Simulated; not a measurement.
# Pt(111) / 1 layer Ru(0001) / Pt(111): resistance against film thickness, part 2 of 2

Wanted: interface resistance and thickness dependence for Pt(111) / 1 layer Ru(0001) / Pt(111).

unnamed code; plane-wave DFT, PBE, PAW files; ballistic transport by layer matching (Landauer), zero bias.

So far. Step 5 (With 7 layers, k-mesh 15×15×1, film layers 7): The conductance of the junction is 7.6e14 S/m², 2.3 % over the 7.5e14 S/m² of the last finished run, within the error estimates, leads' steps apart, of 4.6 and 4 %.

## Step 6: With 9 layers, k-mesh 15×15×1, film layers 9

The stack now holds 9 film layers; the k-mesh follows the cell, and the energies span -0.27 to 0.27 eV.

System of this step: Pt(111) / 9 layers Ru(0001) / Pt(111). The cell holds 17 atoms: 8 Pt and 9 Ru. Cell: a = 2.773 Å, b = 2.773 Å, c = 36.458 Å, α = 90.0°, β = 90.0°, γ = 120.0°. It derives from Pt and Ru. Regions: lead, 8 atoms (8 Pt); films, 9 atoms (9 Ru). The structure is stacked along c, and the current runs across the ab planes.

input.yaml

```yaml
crystal:
  lattice:
    - [2.7731313745, 0.0, 0.0]
    - [-1.3865656872, 2.4016022183, 0.0]
    - [0.0, 0.0, 36.4582501243]
  atoms:
    - { symbol: Pt, position: [0.0, 0.0, 0.0310526736] }
    - { symbol: Pt, position: [0.3333333333, 0.6666666667, 0.0931580209] }
    - { symbol: Pt, position: [0.6666666667, 0.3333333333, 0.1552633682] }
    - { symbol: Pt, position: [0.0, 0.0, 0.2173687155] }
    - { symbol: Ru, position: [0.3333333333, 0.6666666667, 0.2763745682] }
    - { symbol: Ru, position: [0.6666666667, 0.3333333333, 0.3322809261] }
    - { symbol: Ru, position: [0.3333333333, 0.6666666667, 0.3881872841] }
    - { symbol: Ru, position: [0.6666666667, 0.3333333333, 0.444093642] }
    - { symbol: Ru, position: [0.3333333333, 0.6666666667, 0.5] }
    - { symbol: Ru, position: [0.6666666667, 0.3333333333, 0.555906358] }
    - { symbol: Ru, position: [0.3333333333, 0.6666666667, 0.6118127159] }
    - { symbol: Ru, position: [0.6666666667, 0.3333333333, 0.6677190739] }
    - { symbol: Ru, position: [0.3333333333, 0.6666666667, 0.7236254318] }
    - { symbol: Pt, position: [0.6666666667, 0.3333333333, 0.7826312845] }
    - { symbol: Pt, position: [0.0, 0.0, 0.8447366318] }
    - { symbol: Pt, position: [0.3333333333, 0.6666666667, 0.9068419791] }
    - { symbol: Pt, position: [0.6666666667, 0.3333333333, 0.9689473264] }
kpoints:
  mp_grid: { grid: [15, 15, 1] }
hamiltonian:
  xc: pbe
scf:
  occupations: { method: fermi_dirac, width: 0.1 }
output:
  transmission:
    leads: [[0, 1]]
    kmesh: [30, 30]
    e_range: [-0.27, 0.27]
    de: 0.036
  write_potential: true
  write_density: true
  volumetric_format: npy
```

The run is started by

```console
$ dft run input.yaml --threads 4 --pin off --max-ram 8192MiB --backend cpu --events-out ev --progress --plain --runs-dir out
```

Wall time 2.5 min (4 threads of Arm Neoverse V1, shared host); peak memory 1.6 GiB.

Numbers from this step:

```
free energy                                                                : -153091.9826 eV
energy at zero smearing                                                    : -153091.6574 eV
step of the lead's potential                                               : 4.5 meV
estimated errors of the lead's conductance                                 : 0, 2.9, 1.6 % (band edges, k-mesh, distance from neutral)
lead conductance per cell                                                  : 1.740 G₀
conductance of the junction                                                : 6.51e14 S/m²
junction conductance per cell                                              : 0.5597 G₀
estimated errors of the junction's conductance                             : 0.5, 2.3, 7.2, 5.7, 0.9 % (energy step, band edges, k-mesh, leads' steps, distance from neutral)
area resistance that the stack adds (contact term taken off, spin by spin) : 1.042 fΩ m²
```

Per spin. Table of transmission, zone mean by energy, zero at the Fermi level:

| energy (eV) | transmission, zone mean |
| --- | --- |
| -0.270 | 0.712 |
| -0.234 | 0.737 |
| -0.198 | 0.740 |
| -0.162 | 0.701 |
| -0.126 | 0.644 |
| -0.090 | 0.590 |
| -0.054 | 0.584 |
| -0.018 | 0.569 |
| 0.018 | 0.570 |
| 0.054 | 0.527 |
| 0.090 | 0.464 |
| 0.126 | 0.511 |
| 0.162 | 0.520 |
| 0.198 | 0.492 |
| 0.234 | 0.501 |
| 0.270 | 0.489 |

The conductance of the junction is 6.5e14 S/m², 15 % under the 7.6e14 S/m² of the last finished run.

## Step 7: Cost and result by level

Times are for 4 threads of Arm Neoverse V1, shared host. The series side by side:

| no. | film layers | area resistance that the stack adds (contact term taken off, spin by spin) (fΩ m²) | conductance of the junction (S/m²) | time | memory (GiB) |
| --- | --- | --- | --- | --- | --- |
| 1 | 1 | 0.4183 | 1.10e15 | 2.3 min | 0.83 |
| 2 | 3 | 0.8374 | 7.50e14 | 80 s | 0.86 |
| 3 | 5 | 0.8450 | 7.47e14 | 100 s | 1.1 |
| 4 | 7 | 0.8139 | 7.64e14 | 2.1 min | 1.3 |
| 5 | 9 | 1.042 | 6.51e14 | 2.5 min | 1.6 |

## Step 8: With 3 layers, with changed settings: output.transmission.kmesh = [45, 45]

The run is repeated with changed settings as a check of sensitivity.

This step: plane-wave DFT, PBE, PAW files; ballistic transport by layer matching (Landauer), zero bias; changed: output.transmission.kmesh = [45, 45].

System of this step: Pt(111) / 3 layers Ru(0001) / Pt(111). The cell holds 11 atoms: 8 Pt and 3 Ru. Cell: a = 2.773 Å, b = 2.773 Å, c = 24.229 Å, α = 90.0°, β = 90.0°, γ = 120.0°. It derives from Pt and Ru. Regions: lead, 8 atoms (8 Pt); films, 3 atoms (3 Ru). The structure is stacked along c, and the current runs across the ab planes.

input.yaml

```yaml
crystal:
  lattice:
    - [2.7731313745, 0.0, 0.0]
    - [-1.3865656872, 2.4016022183, 0.0]
    - [0.0, 0.0, 24.2287622319]
  atoms:
    - { symbol: Pt, position: [0.0, 0.0, 0.0467265365] }
    - { symbol: Pt, position: [0.3333333333, 0.6666666667, 0.1401796095] }
    - { symbol: Pt, position: [0.6666666667, 0.3333333333, 0.2336326825] }
    - { symbol: Pt, position: [0.0, 0.0, 0.3270857555] }
    - { symbol: Ru, position: [0.3333333333, 0.6666666667, 0.4158748614] }
    - { symbol: Ru, position: [0.6666666667, 0.3333333333, 0.5] }
    - { symbol: Ru, position: [0.3333333333, 0.6666666667, 0.5841251386] }
    - { symbol: Pt, position: [0.6666666667, 0.3333333333, 0.6729142445] }
    - { symbol: Pt, position: [0.0, 0.0, 0.7663673175] }
    - { symbol: Pt, position: [0.3333333333, 0.6666666667, 0.8598203905] }
    - { symbol: Pt, position: [0.6666666667, 0.3333333333, 0.9532734635] }
kpoints:
  mp_grid: { grid: [15, 15, 1] }
hamiltonian:
  xc: pbe
scf:
  occupations: { method: fermi_dirac, width: 0.1 }
output:
  transmission:
    leads: [[0, 1]]
    kmesh: [45, 45]
    e_range: [-0.27, 0.27]
    de: 0.036
  write_potential: true
  write_density: true
  volumetric_format: npy
```

Run time: 2.4 min. Hardware: 4 threads; peak memory 0.87 GiB; 8.1 min of CPU time.

Numbers from this step:

| Item | Value |
| --- | --- |
| free energy | -117820.1939 eV |
| energy at zero smearing | -117819.9535 eV |
| Fermi energy | 23.50 eV |
| step of the lead's potential | 5.5 meV |
| ballistic conductance of the lead | 2.04e15 S/m² |
| estimated errors of the lead's conductance | 0, 1.8 % (the terms that the log lists; one has no estimate) |
| lead conductance per cell | 1.757 G₀ |
| conductance of the junction | 7.46e14 S/m² |
| junction conductance per cell | 0.6412 G₀ |
| estimated errors of the junction's conductance | 0.3, 0.3, 4.8, 1.7 % (the terms that the log lists; one has no estimate) |
| area resistance that the stack adds (contact term taken off, spin by spin) | 0.8515 fΩ m² |

Per spin. Table of transmission, zone mean by energy, zero at the Fermi level:

| energy (eV) | transmission, zone mean |
| --- | --- |
| -0.270 | 0.780 |
| -0.234 | 0.771 |
| -0.198 | 0.760 |
| -0.162 | 0.759 |
| -0.126 | 0.738 |
| -0.090 | 0.709 |
| -0.054 | 0.669 |
| -0.018 | 0.674 |
| 0.018 | 0.624 |
| 0.054 | 0.590 |
| 0.090 | 0.554 |
| 0.126 | 0.517 |
| 0.162 | 0.518 |
| 0.198 | 0.491 |
| 0.234 | 0.470 |
| 0.270 | 0.451 |

With the changed settings the conductance of the junction moves by -0.47 % from the earlier run's 7.5e14 S/m².

## Step 9: What came out

```json
{"area resistance, 1 layer": "0.418 fΩ m²", "area resistance, 3 layers": "0.837 fΩ m²", "area resistance, 5 layers": "0.845 fΩ m²", "area resistance, 7 layers": "0.814 fΩ m²", "area resistance, 9 layers": "1.04 fΩ m²"}
```

The stack adds 0.42 fΩ m² with 1 layer and 1.0 fΩ m² with 9. From 3 to 9 layers it grows by 24 %; nothing scatters inside a perfect film, so this is no ohmic growth, and the error estimates, with the leads' steps, cover part of it. Atoms sit on ideal sites and aren't relaxed. Spin-orbit coupling is left out, which matters for Pt. Ru(0001) is stretched by 2.5 % in plane to fit Pt(111).

[Logs are printed without paths, hosts, clocks, repeated set-up lines and the standing remarks that a program may print on its own settings, such as how far it seeks lower states.]

[Hosts, paths, dates, database ids (printed as entryN), source tags and the programs' standing remarks are cut or masked in the printed files.]
